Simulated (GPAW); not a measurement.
# C K-edge XANES of SiC (Moissanite, P6_3mc), part 3 of 4

How does the C K edge of SiC (Moissanite, P6_3mc) move when the bonds are compressed or stretched?

GPAW 26.7.0; X-ray absorption from dipole matrix elements to empty bands, plane-wave PAW LDA.

So far. Step 4 (Spectrum with FCH, C atom 3): The hole costs E(hole) − E(ground) = 276.57 eV, and the lowest empty level of the hole cell on the spectrum's mesh lies at 10.68 eV, which puts the zero at 287.26 eV. One term is added: -6.67 eV, since the hole is spin-paired here and a spin-polarised one costs that much less in the free atom (computed apart). The photon energy is then 280.59 eV.

## (7) Supercell without a hole, the energy reference

Level of this step: plane-wave PAW DFT, LDA, self-consistent field (GPAW).

The cell changes for the next run, so it gets a reference energy of its own.

The cell differs from the one that the last finished run ended in (a 5.791 → 5.852 Å, b 5.791 → 5.852 Å, c 6.026 → 6.090 Å).

scf.py

```python
import numpy as np
from ase import Atoms
from ase.parallel import parprint, paropen
from gpaw import GPAW, PW, FermiDirac, Mixer, MixerDif, setup_paths
from gpaw.test import gen
setup_paths.insert(0, '.')
gen('C', name='nch1s', xcname='LDA', corehole=(1, 0, 0), write_xml=True)
from gpaw.mpi import world
world.barrier()

atoms = Atoms('Si8C8',
    cell=[[-3.04492717, 0, -4.99700661],
     [3.04492717, 0, -4.99700661],
     [3.04492717, -5.27396856, 0]],
    scaled_positions=[[0.41666667, 0.08333333, 0.83333333],
     [0.41666667, 0.08333333, 0.33333333],
     [0.91666667, 0.58333333, 0.83333333],
     [0.91666667, 0.58333333, 0.33333333],
     [0.83333333, 0.16666667, 0.66666667],
     [0.83333333, 0.16666667, 0.16666667],
     [0.33333333, 0.66666667, 0.66666667],
     [0.33333333, 0.66666667, 0.16666667],
     [0.22416667, 0.89083333, 0.83333333],
     [0.22416667, 0.89083333, 0.33333333],
     [0.72416667, 0.39083333, 0.83333333],
     [0.72416667, 0.39083333, 0.33333333],
     [0.64083333, 0.97416667, 0.66666667],
     [0.64083333, 0.97416667, 0.16666667],
     [0.14083333, 0.47416667, 0.66666667],
     [0.14083333, 0.47416667, 0.16666667]],
    pbc=True)
atoms.calc = calc = GPAW(legacy_gpaw=True, mode=PW(430, force_complex_dtype=True), xc='LDA', setups={8: 'nch1s'},
    kpts={'size': (4, 4, 4), 'gamma': True}, occupations=FermiDirac(0.02),
    charge=0, mixer=Mixer(0.1, 5, 50), maxiter=150,
    convergence={'density': 0.0001, 'eigenstates': 1e-6}, txt='scf.txt')
energy = atoms.get_potential_energy() + calc.get_reference_energy()
ef = calc.get_fermi_level()
out = dict(energy=energy, fermi=ef, forces=atoms.get_forces().tolist())
parprint(f'all-electron energy {energy:.4f} eV, Fermi level {ef:.4f} eV')
ev = np.array([[calc.get_eigenvalues(k, s) for k in range(len(calc.get_ibz_k_points()))] for s in range(calc.get_number_of_spins())])
out['homo'], out['lumo'], out['counts'] = ev[ev < ef].max(), ev[ev > ef].min(), sorted(set((ev < ef).sum((0, 2)).tolist()))
out['filled'] = (ev[:, 0] < ef).sum(1).tolist()
import json
with paropen('out.json', 'w') as f:
    json.dump(out, f)
```

Launch:

```console
$ OMP_NUM_THREADS=1 mpirun -n 4 gpaw python scf.py
```

Numbers of over 12 decimals in the logs are rounded to 6 here.

What it wrote:

```text
Input parameters:
  convergence: {density: 0.0001,
                eigenstates: 1e-06}
  kpts: {gamma: True,
         size: (4, 4, 4)}
  maxiter: 150
  mixer: {backend: pulay,
          beta: 0.1,
          method: separate,
          nmaxold: 5,
          weight: 50}
  mode: {ecut: 430.0,
         force_complex_dtype: True,
         name: pw}
  occupations: {fixmagmom: False,
                name: fermi-dirac,
[...]
--------------------------------
2s(2) :    -0.501207     1.045313
*s    :     0.498793
2p(2) :    -0.198967     0.954320
*p    :     0.801033
*d    :     0.000000
--------------------------------

Diagonalizing with gridspacing h=0.050

state   all-electron     PAW
-------------------------------
2s:      -0.501207    -0.501829
2p:      -0.198967    -0.199729
*d:                    0.045938
*f:                    0.074849
-------------------------------
all-electron energy -71152.2713 eV, Fermi level 9.4159 eV
[key lines of the parts left out:]
Converged after 15 iterations.
Dipole moment: (-9.144947, 0.000003, -10.711796) |e|*Ang
Free energy:   -132.145557
Fermi level: 9.41593
```

It took 40 s on 4 MPI ranks of Arm Neoverse V1, shared host; peak memory 0.27 GiB; 2.6 min of CPU time.

Reference energy: -71152.271 eV with the cores included.

## (8) Spectrum with FCH, C atom 3

Shorter bonds are expected to push antibonding states and scattering resonances up, and longer ones down; the cell is scaled to test that.

Changed against the first core-hole run: volume scale from 1 to 0.97.

xas.py

```python
import numpy as np
from ase import Atoms
from ase.parallel import parprint, paropen
from gpaw import GPAW, PW, FermiDirac, Mixer, MixerDif, setup_paths
from gpaw.test import gen
setup_paths.insert(0, '.')
gen('C', name='fch1s', xcname='LDA', corehole=(1, 0, 1), write_xml=True)
from gpaw.mpi import world
world.barrier()

atoms = Atoms('Si8C8',
    cell=[[-3.04492717, 0, -4.99700661],
     [3.04492717, 0, -4.99700661],
     [3.04492717, -5.27396856, 0]],
    scaled_positions=[[0.41666667, 0.08333333, 0.83333333],
     [0.41666667, 0.08333333, 0.33333333],
     [0.91666667, 0.58333333, 0.83333333],
     [0.91666667, 0.58333333, 0.33333333],
     [0.83333333, 0.16666667, 0.66666667],
     [0.83333333, 0.16666667, 0.16666667],
     [0.33333333, 0.66666667, 0.66666667],
     [0.33333333, 0.66666667, 0.16666667],
     [0.22416667, 0.89083333, 0.83333333],
     [0.22416667, 0.89083333, 0.33333333],
     [0.72416667, 0.39083333, 0.83333333],
     [0.72416667, 0.39083333, 0.33333333],
     [0.64083333, 0.97416667, 0.66666667],
     [0.64083333, 0.97416667, 0.16666667],
     [0.14083333, 0.47416667, 0.66666667],
     [0.14083333, 0.47416667, 0.16666667]],
    pbc=True)
atoms.calc = calc = GPAW(legacy_gpaw=True, mode=PW(430, force_complex_dtype=True), xc='LDA', setups={8: 'fch1s'},
    kpts={'size': (4, 4, 4), 'gamma': True}, occupations=FermiDirac(0.02),
    charge=0, mixer=Mixer(0.1, 5, 50), maxiter=150,
    convergence={'density': 0.0001, 'eigenstates': 1e-6}, txt='scf.txt')
energy = atoms.get_potential_energy() + calc.get_reference_energy()
ef = calc.get_fermi_level()
out = dict(energy=energy, fermi=ef, forces=atoms.get_forces().tolist())
parprint(f'all-electron energy {energy:.4f} eV, Fermi level {ef:.4f} eV')
ev = np.array([[calc.get_eigenvalues(k, s) for k in range(len(calc.get_ibz_k_points()))] for s in range(calc.get_number_of_spins())])
out['homo'], out['lumo'], out['counts'] = ev[ev < ef].max(), ev[ev > ef].min(), sorted(set((ev < ef).sum((0, 2)).tolist()))
out['filled'] = (ev[:, 0] < ef).sum(1).tolist()

from ase.units import Ha
from gpaw.xas import dipole_matrix_elements
nb = int(calc.get_number_of_electrons() / 2) + 98
top, nb = nb, nb + 8 + nb // 12
nscf = calc.fixed_density(kpts={'size': (5, 5, 5), 'gamma': True}, nbands=nb,
    convergence={'bands': top, 'eigenstates': 5e-3}, maxiter=60, txt='nscf.txt')
cell = atoms.cell.array
ops = [cell.T @ U.T @ np.linalg.inv(cell.T) for U in nscf.wfs.kd.symmetry.op_scc]
filled = [32]  # bands filled in the ground state, by spin
E = np.arange(-6, 34, 0.1)
fwhm = np.interp(E, [4, 25], [0.9, 3.5])
Y, X, zero, highest = 0, 0, 1e9, 1e9
for spin in range(nscf.get_number_of_spins()):
    wfs = nscf.wfs
    mine = wfs.bd.get_slice()  # this rank's bands
    A = dipole_matrix_elements(wfs.setups[8])
    eps = np.zeros((wfs.kd.nibzkpts, nb))
    d = np.zeros((3, A.shape[1], wfs.kd.nibzkpts, nb), complex)
    for kpt in wfs.kpt_u:
        if kpt.s == spin and 8 in kpt.P_ani:
            eps[kpt.k, mine] = kpt.eps_n * Ha
            d[:, :, kpt.k, mine] = (kpt.weight * wfs.nspins / 2) ** 0.5 * np.inner(A, kpt.P_ani[8])
    world.sum(eps)
    world.sum(d)
    T = np.einsum('amkn,bmkn->abkn', d, d.conj()).real
    T = sum(np.einsum('ai,ijkn,bj->abkn', R, T, R) for R in ops) / len(ops)
    empty = np.ones_like(eps, bool) & (np.arange(nb) >= filled[spin])
    zero, highest = min(zero, eps[empty].min()), min(highest, eps[:, top - 1].min())
    lines = [(eps, T, empty)] if spin == 0 else lines + [(eps, T, empty)]
for eps, T, empty in lines:
    f = np.einsum('aakn->akn', T).reshape(3, -1)
    x = eps.ravel() - zero
    w = np.interp(x, E, fwhm) / 2.35482
    g = np.exp(-0.5 * ((E[:, None] - x) / w) ** 2) / (w * (2 * np.pi) ** 0.5)
    Y = Y + (f * empty.ravel()) @ g.T
    X = X + (f * ~empty.ravel()) @ g.T
out.update(E=E.round(2).tolist(), xas=Y.tolist(), xes=X.tolist(), zero=zero, valid=highest - zero, nk=len(eps), nb=nb)
for i in range(0, len(E), 10):
    parprint(f'{E[i]:7.2f}', *(f'{v:10.3e}' for v in Y[:, i]))
import json
with paropen('out.json', 'w') as f:
    json.dump(out, f)
```

Launch:

```console
$ OMP_NUM_THREADS=1 mpirun -n 4 gpaw python xas.py
```

What it wrote:

```text
Input parameters:
  convergence: {density: 0.0001,
                eigenstates: 1e-06}
  kpts: {gamma: True,
         size: (4, 4, 4)}
  maxiter: 150
  mixer: {backend: pulay,
          beta: 0.1,
          method: separate,
          nmaxold: 5,
          weight: 50}
  mode: {ecut: 430.0,
         force_complex_dtype: True,
         name: pw}
  occupations: {fixmagmom: False,
                name: fermi-dirac,
[...]
*p    :     0.211676
*d    :     0.000000
--------------------------------

Diagonalizing with gridspacing h=0.050

state   all-electron     PAW
-------------------------------
2s:      -1.088966    -1.089850
2p:      -0.788324    -0.789871
*d:                   -0.068511
*f:                   -0.014334
-------------------------------
all-electron energy -70876.1631 eV, Fermi level 9.0752 eV
[...]
32.00  1.273e-04  1.243e-04  8.658e-05
  33.00  8.020e-05  7.563e-05  5.653e-05
[key lines of the parts left out:]
Converged after 16 iterations.
Dipole moment: (-8.851237, -0.126441, -10.706046) |e|*Ang
Free energy:   -157.528322
Fermi level: 9.07516
```

Elapsed: 2.9 min, on 4 MPI ranks; peak memory 0.5 GiB; 12 min of CPU time.

```
E (eV)  first run  this run
  -2.0       0.00      0.00
  -1.0       0.00      0.00
   0.0       0.10      0.08
   1.0       0.79      0.72
   2.0       1.00      0.97
   3.0       1.47      1.30
   4.0       1.58      1.47
   5.0       1.90      1.78
   6.0       1.90      1.89
   7.0       1.96      2.03
   8.0       1.61      1.77
   9.0       0.99      1.20
  10.0       0.73      0.80
  11.0       0.61      0.68
  12.0       0.46      0.50
  13.0       0.46      0.46
  14.0       0.46      0.46
  15.0       0.50      0.46
  16.0       0.68      0.59
  17.0       0.81      0.77
  18.0       0.82      0.84
  19.0       0.78      0.82
  20.0       0.76      0.78
  21.0       0.75      0.76
  22.0       0.73      0.75
  23.0       0.66      0.70
  24.0       0.58      0.63
  25.0       0.54      0.56
```

Against the first run the r.m.s. difference is 8 %. The highest intensity below 16 eV goes from 6.7 eV (1.98) to 7.0 eV (2.03).

The photon energy of the zero moves by -0.11 eV.

## (9) Supercell without a hole, the energy reference

The cell changes for the next run, so it gets a reference energy of its own.

The cell differs from the one that the last finished run ended in (a 5.852 → 5.970 Å, b 5.852 → 5.970 Å, c 6.090 → 6.213 Å).

scf.py: that of step 7 with these lines changed.

```diff
@@ -11,5 +11,5 @@
 atoms = Atoms('Si8C8',
-    cell=[[-3.04492717, 0, -4.99700661],
-     [3.04492717, 0, -4.99700661],
-     [3.04492717, -5.27396856, 0]],
+    cell=[[-3.10645743, 0, -5.09798345],
+     [3.10645743, 0, -5.09798345],
+     [3.10645743, -5.38054209, 0]],
     scaled_positions=[[0.41666667, 0.08333333, 0.83333333],
```

Launch:

```console
$ OMP_NUM_THREADS=1 mpirun -n 4 gpaw python scf.py
```

What it wrote:

```text
Input parameters:
  convergence: {density: 0.0001,
                eigenstates: 1e-06}
  kpts: {gamma: True,
         size: (4, 4, 4)}
  maxiter: 150
  mixer: {backend: pulay,
          beta: 0.1,
          method: separate,
          nmaxold: 5,
          weight: 50}
  mode: {ecut: 430.0,
         force_complex_dtype: True,
         name: pw}
  occupations: {fixmagmom: False,
                name: fermi-dirac,
[...]
--------------------------------
2s(2) :    -0.501207     1.045313
*s    :     0.498793
2p(2) :    -0.198967     0.954320
*p    :     0.801033
*d    :     0.000000
--------------------------------

Diagonalizing with gridspacing h=0.050

state   all-electron     PAW
-------------------------------
2s:      -0.501207    -0.501829
2p:      -0.198967    -0.199729
*d:                    0.045938
*f:                    0.074849
-------------------------------
all-electron energy -71152.1335 eV, Fermi level 8.7053 eV
[key lines of the parts left out:]
Converged after 14 iterations.
Dipole moment: (-9.304109, -0.000023, -11.087088) |e|*Ang
Free energy:   -132.007748
Fermi level: 8.70531
```

Elapsed: 41 s, on 4 MPI ranks; peak memory 0.28 GiB.

Reference energy: -71152.133 eV with the cores included.

## (10) Spectrum with FCH, C atom 3

Shorter bonds are expected to push antibonding states and scattering resonances up, and longer ones down; the cell is scaled to test that.

Changed against the first core-hole run: volume scale from 1 to 1.03.

xas.py: that of step 8 with these lines changed.

```diff
@@ -11,5 +11,5 @@
 atoms = Atoms('Si8C8',
-    cell=[[-3.04492717, 0, -4.99700661],
-     [3.04492717, 0, -4.99700661],
-     [3.04492717, -5.27396856, 0]],
+    cell=[[-3.10645743, 0, -5.09798345],
+     [3.10645743, 0, -5.09798345],
+     [3.10645743, -5.38054209, 0]],
     scaled_positions=[[0.41666667, 0.08333333, 0.83333333],
@@ -45,3 +45,3 @@
 from gpaw.xas import dipole_matrix_elements
-nb = int(calc.get_number_of_electrons() / 2) + 98
+nb = int(calc.get_number_of_electrons() / 2) + 104
 top, nb = nb, nb + 8 + nb // 12
```

Launch:

```console
$ OMP_NUM_THREADS=1 mpirun -n 4 gpaw python xas.py
```

What it wrote:

```text
Input parameters:
  convergence: {density: 0.0001,
                eigenstates: 1e-06}
  kpts: {gamma: True,
         size: (4, 4, 4)}
  maxiter: 150
  mixer: {backend: pulay,
          beta: 0.1,
          method: separate,
          nmaxold: 5,
          weight: 50}
  mode: {ecut: 430.0,
         force_complex_dtype: True,
         name: pw}
  occupations: {fixmagmom: False,
                name: fermi-dirac,
[...]
*p    :     0.211676
*d    :     0.000000
--------------------------------

Diagonalizing with gridspacing h=0.050

state   all-electron     PAW
-------------------------------
2s:      -1.088966    -1.089850
2p:      -0.788324    -0.789871
*d:                   -0.068511
*f:                   -0.014334
-------------------------------
all-electron energy -70875.1200 eV, Fermi level 8.3884 eV
[...]
32.00  1.120e-04  1.111e-04  8.849e-05
  33.00  7.603e-05  7.586e-05  6.553e-05
[key lines of the parts left out:]
Converged after 16 iterations.
Dipole moment: (-9.056235, -0.104988, -11.062684) |e|*Ang
Free energy:   -156.485202
Fermi level: 8.38843
```

It took 3.3 min on 4 MPI ranks; peak memory 0.54 GiB.

```
E (eV)  first run  this run
  -2.0       0.00      0.00
  -1.0       0.00      0.00
   0.0       0.10      0.10
   1.0       0.79      0.83
   2.0       1.00      1.05
   3.0       1.47      1.59
   4.0       1.58      1.70
   5.0       1.90      1.97
   6.0       1.90      1.89
   7.0       1.96      1.89
   8.0       1.61      1.48
   9.0       0.99      0.86
  10.0       0.73      0.69
  11.0       0.61      0.56
  12.0       0.46      0.44
  13.0       0.46      0.46
  14.0       0.46      0.46
  15.0       0.50      0.55
  16.0       0.68      0.74
  17.0       0.81      0.82
  18.0       0.82      0.79
  19.0       0.78      0.76
  20.0       0.76      0.75
  21.0       0.75      0.75
  22.0       0.73      0.70
  23.0       0.66      0.62
  24.0       0.58      0.54
  25.0       0.54      0.53
  26.0       0.56      0.57
```

Against the first run the r.m.s. difference is 6 %. Another feature, at 5.0 eV (1.97), becomes the highest below 16 eV; the one at 6.7 eV (1.98) is now at 6.6 eV (1.93).

The photon energy of the zero moves by +0.03 eV.

## (11) Supercell without a hole, the energy reference

The cell changes for the next run, so it gets a reference energy of its own.

The cell differs from the one that the last finished run ended in (a 5.970 → 6.027 Å, b 5.970 → 6.027 Å, c 6.213 → 6.273 Å).

scf.py: that of step 9 with these lines changed.

```diff
@@ -11,5 +11,5 @@
 atoms = Atoms('Si8C8',
-    cell=[[-3.10645743, 0, -5.09798345],
-     [3.10645743, 0, -5.09798345],
-     [3.10645743, -5.38054209, 0]],
+    cell=[[-3.13632904, 0, -5.14700553],
+     [3.13632904, 0, -5.14700553],
+     [3.13632904, -5.43228125, 0]],
     scaled_positions=[[0.41666667, 0.08333333, 0.83333333],
```

Launch:

```console
$ OMP_NUM_THREADS=1 mpirun -n 4 gpaw python scf.py
```

What it wrote:

```text
Input parameters:
  convergence: {density: 0.0001,
                eigenstates: 1e-06}
  kpts: {gamma: True,
         size: (4, 4, 4)}
  maxiter: 150
  mixer: {backend: pulay,
          beta: 0.1,
          method: separate,
          nmaxold: 5,
          weight: 50}
  mode: {ecut: 430.0,
         force_complex_dtype: True,
         name: pw}
  occupations: {fixmagmom: False,
                name: fermi-dirac,
[...]
--------------------------------
2s(2) :    -0.501207     1.045313
*s    :     0.498793
2p(2) :    -0.198967     0.954320
*p    :     0.801033
*d    :     0.000000
--------------------------------

Diagonalizing with gridspacing h=0.050

state   all-electron     PAW
-------------------------------
2s:      -0.501207    -0.501829
2p:      -0.198967    -0.199729
*d:                    0.045938
*f:                    0.074849
-------------------------------
all-electron energy -71151.7851 eV, Fermi level 8.3836 eV
[key lines of the parts left out:]
Converged after 13 iterations.
Dipole moment: (-9.380386, 0.000001, -11.268521) |e|*Ang
Free energy:   -131.659324
Fermi level: 8.38361
```

The job ended after 39 s (4 MPI ranks; peak memory 0.28 GiB).

Reference energy: -71151.785 eV with the cores included.

[end of part 3 of 4]

[Banner, clock and machine lines of the logs are left out without a mark of their own.]

[Logs are printed without paths, hosts, clocks, repeated set-up lines and the standing remarks that a program may print on its own settings, such as how far it seeks lower states.]

[Hosts, paths, dates, database ids (printed as entryN), source tags and the programs' standing remarks are cut or masked in the printed files.]

[Lists of maxima count a maximum above −3 eV only where it reaches 4 % of the highest in the window and stands out from its surroundings by 2 % of it (1.5 % where it reaches 55 %); shoulders and weaker maxima are passed over, and of the rest the first, up to two pre-edge ones and the few strongest are named.]
